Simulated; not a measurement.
# PtSe2 on HfS2: bands of a van der Waals stack, part 3 of 4

On which sheet do the band edges of PtSe2 on HfS2 lie?

DFT, PBEsol, plane-wave PAW, default files, scalar-relativistic (the session's first sound run).

So far: Set-up; Relaxing the atoms; Effective bands.

### Step 3. Effective bands (continued)

Shapes are the site's partial DOS without matrix elements, which overweights lines from ligand s bands. Intensity against emission energy less the core level's binding energy, zero at the valence-band maximum; read off at these points; 7 of 12 lines; values in % of the unpolarised maximum:

| emission energy less the core level's binding energy (eV) | Se K-beta valence | Se K-beta valence, E along x | Se K-beta valence, E along y | Se K-beta valence, E along z | Se L3-N1 | Pt L-beta5 | S K-beta |
| --- | --- | --- | --- | --- | --- | --- | --- |
| -16.00 | 2.68 | 2.55 | 2.55 | 2.94 | 12.5 | 7.77 | 0.382 |
| -15.50 | 3.03 | 2.85 | 2.85 | 3.38 | 17.4 | 8.56 | 0.429 |
| -15.00 | 3.45 | 3.21 | 3.21 | 3.93 | 25.5 | 9.46 | 0.491 |
| -14.50 | 3.95 | 3.64 | 3.64 | 4.56 | 38.0 | 10.5 | 0.582 |
| -14.00 | 4.48 | 4.11 | 4.11 | 5.21 | 55.5 | 11.5 | 0.724 |
| -13.50 | 4.99 | 4.59 | 4.59 | 5.78 | 77.1 | 12.7 | 0.948 |
| -13.00 | 5.41 | 5.02 | 5.02 | 6.19 | 96.4 | 13.8 | 1.24 |
| -12.50 | 5.75 | 5.42 | 5.42 | 6.41 | 96.3 | 15.0 | 1.48 |
| -12.00 | 6.07 | 5.84 | 5.84 | 6.54 | 72.6 | 16.2 | 1.48 |
| -11.50 | 6.49 | 6.38 | 6.38 | 6.70 | 46.7 | 17.5 | 1.33 |
| -11.00 | 7.09 | 7.13 | 7.13 | 7.01 | 29.7 | 19.1 | 1.21 |
| -10.50 | 7.96 | 8.15 | 8.15 | 7.58 | 19.9 | 21.0 | 1.21 |
| -10.00 | 9.16 | 9.51 | 9.51 | 8.44 | 14.1 | 23.3 | 1.31 |
| -9.50 | 10.8 | 11.4 | 11.4 | 9.68 | 10.6 | 26.3 | 1.49 |
| -9.00 | 13.0 | 13.9 | 13.9 | 11.4 | 8.26 | 30.0 | 1.74 |
| -8.50 | 16.2 | 17.4 | 17.4 | 13.8 | 6.74 | 34.6 | 2.09 |
| -8.00 | 20.7 | 22.4 | 22.4 | 17.2 | 5.77 | 40.2 | 2.59 |
| -7.50 | 27.2 | 29.8 | 29.8 | 22.0 | 5.24 | 46.9 | 3.33 |
| -7.00 | 36.5 | 40.2 | 40.2 | 29.1 | 5.22 | 54.8 | 4.51 |
| -6.50 | 48.9 | 53.8 | 53.8 | 38.9 | 5.84 | 63.5 | 6.60 |
| -6.00 | 63.2 | 68.9 | 68.9 | 51.6 | 7.10 | 72.6 | 10.9 |
| -5.50 | 76.3 | 81.9 | 81.9 | 65.3 | 8.62 | 81.4 | 20.4 |
| -5.00 | 84.9 | 89.0 | 89.0 | 76.8 | 9.71 | 89.0 | 35.8 |
| -4.66 | 87.5 | 90.2 | 90.2 | 82.2 | 9.94 | 93.2 | 48.5 |
| -4.50 | 87.9 | 90.0 | 90.0 | 83.9 | 9.95 | 94.8 | 55.3 |
| -4.00 | 87.1 | 87.8 | 87.8 | 85.6 | 9.82 | 98.6 | 76.9 |
| -3.50 | 84.5 | 85.1 | 85.1 | 83.3 | 8.72 | 100.0 | 88.7 |
| -3.00 | 83.5 | 83.8 | 83.8 | 82.8 | 7.64 | 98.9 | 99.2 |
| -2.50 | 86.3 | 85.0 | 85.0 | 89.1 | 7.80 | 95.5 | 95.6 |
| -2.00 | 92.0 | 87.2 | 87.2 | 102 | 7.21 | 89.8 | 91.6 |
| -1.50 | 97.8 | 88.9 | 88.9 | 116 | 5.91 | 82.5 | 81.6 |
| -1.06 | 100.0 | 88.6 | 88.6 | 123 | 4.77 | 75.1 | 60.3 |
| -1.00 | 99.8 | 88.3 | 88.3 | 123 | 4.60 | 74.1 | 56.4 |
| -0.50 | 94.0 | 82.3 | 82.3 | 117 | 3.24 | 65.2 | 28.9 |
| 0.00 | 78.5 | 68.5 | 68.5 | 98.4 | 2.22 | 56.5 | 16.3 |
| 0.50 | 58.2 | 50.9 | 50.9 | 72.9 | 1.58 | 48.4 | 8.54 |
| 1.00 | 40.9 | 36.0 | 36.0 | 50.8 | 1.24 | 41.2 | 5.10 |

Shapes are the site's partial DOS without matrix elements, which overweights lines from ligand s bands. Emission peaks, by row:

| line | energy (eV) | height (%) |
| --- | --- | --- |
| Se K-beta valence | -4.386 | 88.03 |
| Se K-beta valence | -1.086 | 100 |
| Se K-beta valence, E along x | -4.636 | 90.17 |
| Se K-beta valence, E along x | -1.286 | 89.1 |
| Se K-beta valence, E along y | -4.636 | 90.17 |
| Se K-beta valence, E along y | -1.286 | 89.1 |
| Se K-beta valence, E along z | -4.086 | 85.68 |
| Se K-beta valence, E along z | -0.9359 | 123.1 |
| Se L3-N1 | -12.74 | 100 |
| Pt L-beta5 | -3.436 | 100 |
| S K-beta | -2.886 | 100 |
| S K-beta, E along x | -3.086 | 103.1 |
| S K-beta, E along y | -3.086 | 103.1 |
| S K-beta, E along z | -2.686 | 100.5 |
| S K-beta, E along z | -1.486 | 94.69 |
| S L2,3 | -11.99 | 100 |
| S L2,3 | -4.186 | 7.263 |
| S L2,3 | -2.586 | 5.964 |
| Hf L-beta5 | -3.286 | 100 |

Recipe: projected DOS times atomic cross section and asymmetry factor (linear light, 30° from the polarisation), occupied states only, Fermi edge at 77 K, a Lorentzian width of 0.05 eV growing by 0.08 eV per eV of binding energy, and a resolution of 0.2 eV. Each atom is damped by exp[−depth/(λ cos θ)], θ = 75° from the normal, λ from the universal curve. Curves are cut 10 eV under the photon energy, above any shell that the free atom's threshold puts out of reach, or at the lower edge of the window: 10.8 eV at 21.2 eV, 16.2 eV at 100 eV, 16.2 eV at 900 eV, 16.2 eV at 1486.7 eV and 16.2 eV at 5414.7 eV. A star in tables and legends marks shells that hold the states left over by the projection (0.7 % of the filled ones), a stand-in for orbitals that the files don't project on. Matrix elements of the solid and inelastic losses aren't modelled, nor non-dipole terms, which matter above 3 keV.

Share of each shell in the spectrum's area (%), by photon energy:

| shell | 21.2 eV | 100 eV | 900 eV | 1486.7 eV | 5414.7 eV |
| --- | --- | --- | --- | --- | --- |
| Se 4s | 0.0 | 19.3 | 7.1 | 7.9 | 17.5 |
| Se 4p | 54.8 | 9.8 | 11.0 | 10.3 | 9.5 |
| Pt 5d | 40.0 | 66.8 | 22.0 | 29.7 | 44.3 |
| S 3s | 0.0 | 0.4 | 1.7 | 2.2 | 4.8 |
| S 3p | 3.3 | 1.1 | 1.4 | 1.1 | 0.6 |
| Hf 5d | 1.8 | 0.1 | 0.8 | 1.4 | 2.8 |
| Hf 4f | 0.0 | 2.2 | 55.6 | 46.9 | 18.6 |

Cross sections used, in Mb an electron:

| shell | 21.2 eV | 100 eV | 900 eV | 1486.7 eV | 5414.7 eV |
| --- | --- | --- | --- | --- | --- |
| Se 4s | - | 0.065 | 0.0026 | 0.0011 | 8.1e-5 |
| Se 4p | 2.0 | 0.027 | 0.0020 | 6.9e-4 | 2.4e-5 |
| Pt 5d | 3.6 | 0.15 | 0.0049 | 0.0022 | 1.1e-4 |
| S 3s | - | 0.12 | 0.0028 | 9.8e-4 | 4.3e-5 |
| S 3p | 1.1 | 0.13 | 0.0011 | 2.5e-4 | 3.5e-6 |
| Hf 5d | 4.4 | 0.045 | 0.0024 | 1.0e-3 | 4.1e-5 |
| Hf 4f | - | 0.39 | 0.034 | 0.0073 | 6.2e-5 |

Regions along c: top from 11.4 to 22.3 Å, bottom from 0.2 to 11.4 Å.

States with weight above 0.08 nearest the zero at K of the zone, within the window kept, -5.6 to 2.8 eV (levels that the program groups as degenerate share a row):

| E (eV) | weight, total | weight, top | weight, bottom |
| --- | --- | --- | --- |
| -2.76 | 1.00 | 1.00 | 0.00 |
| -2.55 | 1.00 | 0.84 | 0.16 |
| -2.44 | 1.00 | 0.20 | 0.80 |
| -2.31 | 1.00 | 0.00 | 1.00 |
| -2.26 | 1.00 | 0.16 | 0.84 |
| -1.12 | 1.00 | 1.00 | 0.00 |
| -0.99 | 1.00 | 0.90 | 0.10 |
| 1.68 | 1.00 | 0.97 | 0.03 |
| 1.72 | 1.00 | 0.95 | 0.05 |
| 1.99 | 1.00 | 0.00 | 1.00 |

States with weight above 0.08 nearest the zero at Γ of the zone, within the window kept, -5.6 to 2.8 eV (levels that the program groups as degenerate share a row):

| E (eV) | weight, total | weight, top | weight, bottom |
| --- | --- | --- | --- |
| -4.54 | 1.00 | 0.10 | 0.90 |
| -3.39 | 2.00 | 0.00 | 2.00 |
| -3.11 | 2.00 | 2.00 | 0.00 |
| -1.77 | 1.00 | 0.41 | 0.59 |
| -1.24 | 1.00 | 0.86 | 0.14 |
| -0.65 | 2.00 | 0.02 | 1.98 |
| -0.39 | 1.00 | 0.69 | 0.31 |
| -0.12 | 2.00 | 1.98 | 0.02 |
| 1.39 | 2.00 | 0.00 | 2.00 |
| 2.32 | 1.00 | 0.02 | 0.98 |

States with weight above 0.08 nearest the zero at M of the zone, within the window kept, -5.6 to 2.8 eV (levels that the program groups as degenerate share a row):

| E (eV) | weight, total | weight, top | weight, bottom |
| --- | --- | --- | --- |
| -2.52 | 1.00 | 1.00 | 0.00 |
| -2.49 | 1.00 | 0.86 | 0.14 |
| -2.19 | 1.00 | 0.73 | 0.27 |
| -2.04 | 1.00 | 0.98 | 0.02 |
| -1.96 | 1.00 | 0.61 | 0.39 |
| -1.74 | 1.00 | 0.02 | 0.98 |
| -1.31 | 1.00 | 0.60 | 0.40 |
| 0.80 | 1.00 | 0.03 | 0.97 |
| 2.44 | 1.00 | 0.96 | 0.04 |
| 2.70 | 1.00 | 0.99 | 0.01 |

The largest force component on a free atom is 0.086 eV/Å. The relaxation held a dispersion term that this run leaves out, so the two needn't agree; the term doesn't enter the levels.

### Step 4. Unfolding onto the lower sheet

The two sheets share one cell, so nothing needs unfolding; each state is weighed by the sheet it lies on.

Contents of input.yaml:

```yaml
crystal:
  lattice:
    - [3.68183209, 0.0, 0.0]
    - [-1.840916045, 3.1885601224, 0.0]
    - [0.0, 0.0, 22.5398062442]
  atoms:
    - { symbol: Se, position: [0.6666666667, 0.3333333333, 0.6940263231] }
    - { symbol: Pt, position: [0.0, 0.0, 0.6363075047] }
    - { symbol: Se, position: [0.3333333333, 0.6666666667, 0.5788114553] }
    - { symbol: S, position: [0.3333333333, 0.6666666667, 0.4328342935] }
    - { symbol: Hf, position: [0.0, 0.0, 0.3709857127] }
    - { symbol: S, position: [0.6666666667, 0.3333333333, 0.3088498637] }
kpoints:
  mp_grid: { grid: [12, 12, 1] }
scf:
  occupations: { method: fermi_dirac, width: 0.02 }
  n_extra_bands: 8
hamiltonian:
  xc: pbesol
  pseudopotentials: { kind: paw }
output:
  forces: true
  write_potential: true
  volumetric_format: []
  eigenstates:
    kpoints:
      - [0.33333333, 0.33333333, 0.0]
      - [0.31666667, 0.31666667, 0.0]
      - [0.3, 0.3, 0.0]
      - [0.28333333, 0.28333333, 0.0]
      - [0.26666667, 0.26666667, 0.0]
      - [0.25, 0.25, 0.0]
      # [... 40 more points ...]
      - [0.36666667, 0.26666667, 0.0]
      - [0.35, 0.3, 0.0]
    e_range: [-6.0, 4.0]
    unfold:
      supercell_matrix: [[1, 0, 0], [0, 1, 0], [0, 0, 1]]
      layers: { axis: 3, edges: [0.01, 0.50727, 0.99] }
efield:
  axis: 3
  dipole_correction: true
```

Launch:

```sh
> dft run input.yaml --threads 8 --pin off --max-ram 14336MiB --backend cpu --events-out ev --progress --plain --runs-dir out
```

Numbers of over 12 decimals in the logs are rounded to 6 here.

The log of the run:

```text
[...]
Crystal: 6 atoms, lattice volume = 264.612 Å³
Basis set: ecut = 420 eV, 5163 PW (Γ), exchange–correlation on 50×50×320 points (8 copies of the dense FFT grid, shifted against one another)
Bands: 52, of which v1, the nominal top of the filled ones, is band 44 counted from 1 (43 counted from 0)
Symmetry: 6 space group operations
[...]
k-points: 19 of 144 (time reversal used)
[...]
SCF iter   1: F=—  HF=-40605.830448 eV  |F-HF|=—  |Δ(HF+E_count)|=         —  Δρ=3.39e-3  dr2=6.29e-2  ethr=1.77e-3  p=0.041 e·Å  D=2.80e-2 V/Å  ΔV_dip=-0.63 eV  dr2_dipole=7.96e-3  V_vac-E_F(+/−)=5.03/5.66 eV  ⟨swp⟩=8.5  Hψ=3968  notcnv=0
[...]
SCF iter  10: F=-40605.821104 eV  HF=-40605.821104 eV  |F-HF|=1.91e-8  |Δ(HF+E_count)|=   7.05e-8  Δρ=2.71e-6  dr2=4.16e-8  ethr=1.14e-10  p=0.019 e·Å  D=1.31e-2 V/Å  ΔV_dip=-0.29 eV  dr2_dipole=3.36e-12  V_vac-E_F(+/−)=5.18/5.48 eV  ⟨swp⟩=10.6  Hψ=7002  notcnv=0
SCF 1 converged in 10 iterations: F = -40605.821104 eV  dr2 = 4.16e-8
[...]
SCF converged after 10 iterations
Free energy (F): -40605.821104 eV
[...]
Internal energy: -40605.821104 eV  (E = F + TS)
E sigma→0 (E₀):  -40605.821104 eV
Fermi energy:    2.650336 eV
Dipole field:    D = 0.013078 V/Å  (p = 0.019125 e·Å, saw-weighted, corrected)
Work function:   Φ+ = 5.1809 eV   Φ− = 5.4758 eV
[...]
--- Forces (eV/Å), atoms counted from 1 ---
  atom   1  Se     0.00000000    -0.00000000     0.08421494
  atom   2  Pt     0.00000000     0.00000000     0.06783321
  atom   3  Se    -0.00000000     0.00000000     0.02457109
  atom   4  S      0.00000000     0.00000000    -0.01580995
  atom   5  Hf     0.00000000    -0.00000000    -0.08568095
  atom   6  S      0.00000000    -0.00000000    -0.07512841
  max |Σ_I F_I| component: 6.09e-8 eV/Å
--- Band table (eV; the first three rows and the last of 19) ---
  k-point 0: bands = [... 40 lower, 1.5829, 1.8461, 2.1126, 2.1126, 3.6241, 3.6241, 4.5565, 5.2177, ... 4 higher]
  k-point 1: bands = [... 40 lower, 1.3841, 1.8778, 2.1158, 2.1597, 3.6729, 3.8771, 4.6681, 4.7432, ... 4 higher]
  k-point 2: bands = [... 40 lower, 1.0571, 1.9002, 2.0409, 2.2362, 3.5587, 3.8156, 4.3954, 4.8691, ... 4 higher]
  k-point 18: bands = [... 40 lower, -0.0784, -0.0260, 1.1144, 1.2433, 3.9197, 3.9549, 4.2255, 5.2797, ... 4 higher]
```

The job ended after 11 s (8 threads of Arm Neoverse V2, shared host; peak memory 1.1 GiB; 86 s of CPU time).

A(k,E), total over k along the path and E. Zero: valence-band maximum.

Ten even steps from '0' (0.12 eV⁻¹) to '9' (6.60 eV⁻¹), each cell a mean:
```
012320000453134544433334310000
012343212233333132111222343110
554345675410002410012100013455
432223555554344332220000002334
001110000002221134210000021000
000000000000000000122222200000
000000000000000000000000000000
000001223443334432000000000000
000122136556765565310000000000
012101341125652113432000000010
531024433343234433343321123445
123344213443234333444423343211
012341121333333311246786632110
554422324300000242112457553455
999765442000000023333467889998
322343311112321113456866676333
111333335889888865554222232311
565322356432223453333333335665
776789974200000146423333344567
432453111222222222442133333224
124433310001110001346422111431
553333455421112355443443455345
```
Columns: k along the path (Å⁻¹) from 0 to 2.69; rows upwards: E (eV) from -5.29 to 2.82.

A(k,E), top over k along the path and E. Zero: valence-band maximum.

Ten even steps from '0' (0.05 eV⁻¹) to '9' (4.60 eV⁻¹), each cell a mean:
```
000000000244244433233445410000
002321013230003111111343464200
332123342310000200013100014443
543223543100000132220000001345
001211000000000012100000000000
000000000000000000000000000000
000000000000000000000000000000
000001233455455542000000000000
000232248777777787420000000000
123201451111111114643100000111
741014411101210011243321124567
123334100022222100133422353221
001241000132123200013354411000
113421113300000232112568421111
666433331000000012333478988766
321000000013432100013532332233
100000002676567644443100032111
654211366200000241111110114556
235677631000000013113344444432
001222100000000001332144444200
014444321000000002345532211320
775444677532223577654322334467
```
Columns: k along the path (Å⁻¹) from 0 to 2.69; rows upwards: E (eV) from -5.29 to 2.82.

A(k,E), bottom over k along the path and E. Zero: valence-band maximum.

Ten even steps from '_' (0.04 eV⁻¹) to '@' (3.84 eV⁻¹), each cell a mean:
```
..::====::..______--==..__..--==::--==..______________......
....::::--==--::..__::======::..==::____________________....
==========++++##**--........::==..____________________--====
________....::--==##@@%%**####==::....______________--::____
____________________..--++--::::--==--....______..==..______
____________________________________::--========--__________
____________________________________________________________
________________....__________....__________________________
____________________..::::::..______..______________________
____________..______::##@@%%--..____________________________
________..::::----++##==..--##**++--::..__....____..________
____..::::::::..==**++......++++++++++==--::::::::..________
__..----::....==::==..::::::..--....--++**####**++--::::..__
%%**--....::==::--..__________..--______....::--==**==++##%%
##%%%%##**==::==::______________::::__......::::::--++##%%##
....::==**++==::..______________..++####%%%%######%%%%--....
____::++++++++++++++**##%%##**++========------==--::::==..__
::====::..::::::--++++------++++------==============----==::
@@##++====##%%%%**::..______..::++**==::......____..--==##@@
**==--==++--....::--==------====::::----..____________..--**
..::--::..____________......__________::==..________..==--..
________________________________________..==--::--====..____
```
Columns: k along the path (Å⁻¹) from 0 to 2.69; rows upwards: E (eV) from -5.29 to 2.82.

Peaks of A(k,E) at the labelled points: for each region the eleven nearest the zero at most, each over 6 % of that point's highest, and the highest may be left out; weight and spread sum the levels within three half widths or 0.3 eV, so near peaks share levels. Peaks of the spectral function, the first 40 of 73 rows:

| point | weight on | E (eV) | A (1/eV) | weight near the peak | rms spread of levels (eV) |
| --- | --- | --- | --- | --- | --- |
| K | total | -5.25 | 6.389 | 2 | 0.011 |
| K | total | -4.37 | 4.047 | 2 | 0.148 |
| K | total | -4.07 | 7.104 | 3 | 0.127 |
| K | total | -3.77 | 5.848 | 3 | 0.146 |
| K | total | -2.75 | 4.485 | 2 | 0.107 |
| K | total | -2.31 | 7.746 | 4 | 0.112 |
| K | total | -1.09 | 4.652 | 2 | 0.064 |
| K | total | -1.03 | 4.646 | 2 | 0.064 |
| K | total | 1.69 | 6.534 | 3 | 0.137 |
| K | total | 1.97 | 3.945 | 3 | 0.137 |
| K | top | -5.25 | 6.27 | 1.993 | 0.011 |
| K | top | -3.73 | 4.521 | 1.713 | 0.052 |
| K | top | -2.77 | 3.818 | 1.838 | 0.106 |
| K | top | -2.55 | 3.643 | 2.199 | 0.154 |
| K | top | -1.11 | 4.415 | 1.903 | 0.064 |
| K | top | 1.69 | 5.948 | 1.932 | 0.021 |
| K | bottom | -4.37 | 3.733 | 1.988 | 0.148 |
| K | bottom | -4.07 | 5.959 | 2.097 | 0.094 |
| K | bottom | -2.31 | 6.47 | 2.798 | 0.084 |
| K | bottom | 1.99 | 3.251 | 1.043 | 0.056 |
| Γ | total | -4.55 | 3.368 | 1 | 0 |
| Γ | total | -3.39 | 7.205 | 4 | 0.137 |
| Γ | total | -3.13 | 7.156 | 4 | 0.137 |
| Γ | total | -1.77 | 3.451 | 1 | 0 |
| Γ | total | -1.25 | 3.606 | 1 | 0 |
| Γ | total | -0.65 | 7.14 | 3 | 0.124 |
| Γ | total | -0.39 | 4.877 | 5 | 0.237 |
| Γ | total | -0.13 | 7.077 | 3 | 0.126 |
| Γ | total | 1.39 | 6.473 | 2 | 0 |
| Γ | total | 2.31 | 3.417 | 1 | 0 |
| Γ | top | -4.55 | 0.473 | 0.103 | 0 |
| Γ | top | -3.11 | 6.383 | 2.001 | 0.005 |
| Γ | top | -1.77 | 1.477 | 0.411 | 0 |
| Γ | top | -1.25 | 2.88 | 0.86 | 0 |
| Γ | top | -0.39 | 3.052 | 2.686 | 0.123 |
| Γ | top | -0.13 | 6.613 | 2.665 | 0.117 |
| Γ | bottom | -4.55 | 2.894 | 0.897 | 0 |
| Γ | bottom | -3.39 | 6.406 | 1.999 | 0.002 |
| Γ | bottom | -1.77 | 1.975 | 0.589 | 0 |
| Γ | bottom | -1.23 | 0.728 | 0.14 | 0 |

From the valence-band maximum. Table of planar mean, electrostatic potential by z:

| z (Å) | planar mean, electrostatic potential (eV) |
| --- | --- |
| 0 | 5.71 |
| 1 | 5.84 |
| 2 | 5.86 |
| 3 | 5.86 |
| 4 | 5.86 |
| 5 | 5.78 |
| 6 | 3.91 |
| 7 | -5.49 |
| 8 | -8.96 |
| 9 | -7.44 |
| 10 | -4.16 |
| 11 | 4.77 |
| 12 | 3.43 |
| 13 | -3.17 |
| 14 | -11.3 |
| 15 | -8.16 |
| 16 | -2.20 |
| 17 | 4.74 |
| 18 | 5.52 |
| 19 | 5.56 |
| 20 | 5.57 |
| 21 | 5.57 |
| 22 | 5.64 |

Regions along c: top from 11.4 to 22.3 Å, bottom from 0.2 to 11.4 Å.

States with weight above 0.08 nearest the zero at K of the zone, within the window kept, -5.6 to 2.8 eV (levels that the program groups as degenerate share a row):

(Unchanged from step 3.)

States with weight above 0.08 nearest the zero at Γ of the zone, within the window kept, -5.6 to 2.8 eV (levels that the program groups as degenerate share a row):

(Unchanged from step 3.)

States with weight above 0.08 nearest the zero at M of the zone, within the window kept, -5.6 to 2.8 eV (levels that the program groups as degenerate share a row):

(Unchanged from step 3.)

The largest force component on a free atom is 0.086 eV/Å. The relaxation held a dispersion term that this run leaves out, so the two needn't agree; the term doesn't enter the levels.

(Continued in part 4 of 4.)

[Logs are printed without paths, hosts, clocks, repeated set-up lines and the standing remarks that a program may print on its own settings, such as how far it seeks lower states.]

[Hosts, paths, dates, database ids (printed as entryN), source tags and the programs' standing remarks are cut or masked in the printed files.]

[Maps of the electrostatic potential energy from the program leave out the sawtooth potential of an applied field or a dipole correction, so their vacuum need not be flat; work functions include it.]
